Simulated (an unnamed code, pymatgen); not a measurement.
## Zn2Ni, a series: strain component yy

Space group I4/mmm (no. 139), a = 2.8751 Å, c = 8.8697 Å.

| site | atom | x | y | z |
| --- | --- | --- | --- | --- |
| 4e | Zn | 1/2 | 1/2 | 0.1573 |
| 2a | Ni | 0 | 0 | 0 |

A made-up structure: cell and coordinates come from a PBEsol relaxation of a made-up starting structure.

Calculated pattern (pymatgen): kinematic powder X-ray diffraction, neutral independent atoms without anomalous dispersion, Lorentz-polarisation factor of an unpolarised beam without monochromator, no thermal factor.

Radiation: Cu Kα (mean) X-rays, λ = 1.54184 Å; lines of intensity 1 or more. The frame has x along a, y in the ab plane and z along c*. The series: strain component yy, fractional coordinates held.

Lines within 0.002° are merged and each list is scaled to its strongest, cut at its first lines and, in the strained lists, at 1. Unstrained pattern:

| 2θ (°) | d (Å) | I | hkl |
| --- | --- | --- | --- |
| 43.926 | 2.0612 | 100.0 | 103 |
| 44.568 | 2.0330 | 48.9 | 110 |
| 62.865 | 1.4783 | 7.5 | 006 |
| 64.860 | 1.4376 | 14.8 | 200 |

Strain +0.01: cell a = 2.8751 Å, b = 2.9039 Å, c = 8.8697 Å, α = 90.00°, β = 90.00°, γ = 90.00°; space group Immm.

```tsv
2θ (°)	I	hkl
40.689	1.6	004
43.692	100.0	013
43.926	98.4	103
44.336	97.8	110
61.737	1.9	114
62.865	14.8	006
64.140	15.1	020
64.860	14.6	200
```

Strain +0.03: cell a = 2.8751 Å, b = 2.9614 Å, c = 8.8697 Å, α = 90.00°, β = 90.00°, γ = 90.00°; space group Immm.

```csv
2θ (°),I,hkl
40.689,1.6,004
43.240,100.0,013
43.890,97.7,110
43.926,95.4,103
61.384,1.8,114
62.751,15.7,020
62.865,14.3,006
64.860,14.1,200
79.742,29.4,123
79.819,27.5,116
```

At strain +0.03, 103 at 43.926° splits into 43.240° (013) and 43.926° (103); 110 at 44.568° moves to 43.890°; 200 at 64.860° splits into 62.751° (020) and 64.860° (200); 006 at 62.865° hardly moves. The symmetry falls from I4/mmm to Immm. A line shifts by Δ(2θ) = −2 tan θ Δd/d, more at high angle for equal Δd/d.

Measured cost of this study's runs, whether or not they are used above (Zn2Ni), all on 4 threads of Arm Neoverse V2, shared host:

| program | run | level | atoms | k-mesh | cutoff | runs | wall time |
| --- | --- | --- | --- | --- | --- | --- | --- |
| pymatgen | X-ray powder pattern | – | – | – | – | 3 | 1.2 s each |
| unnamed code | cell relaxation | PBEsol, spin-polarised | 3 | 11×11×11 | 420 eV | 1 | 71 s |

[Logs are printed without paths, hosts, clocks, repeated set-up lines and the standing remarks that a program may print on its own settings, such as how far it seeks lower states.]

[A formula made up here can match a known compound.]
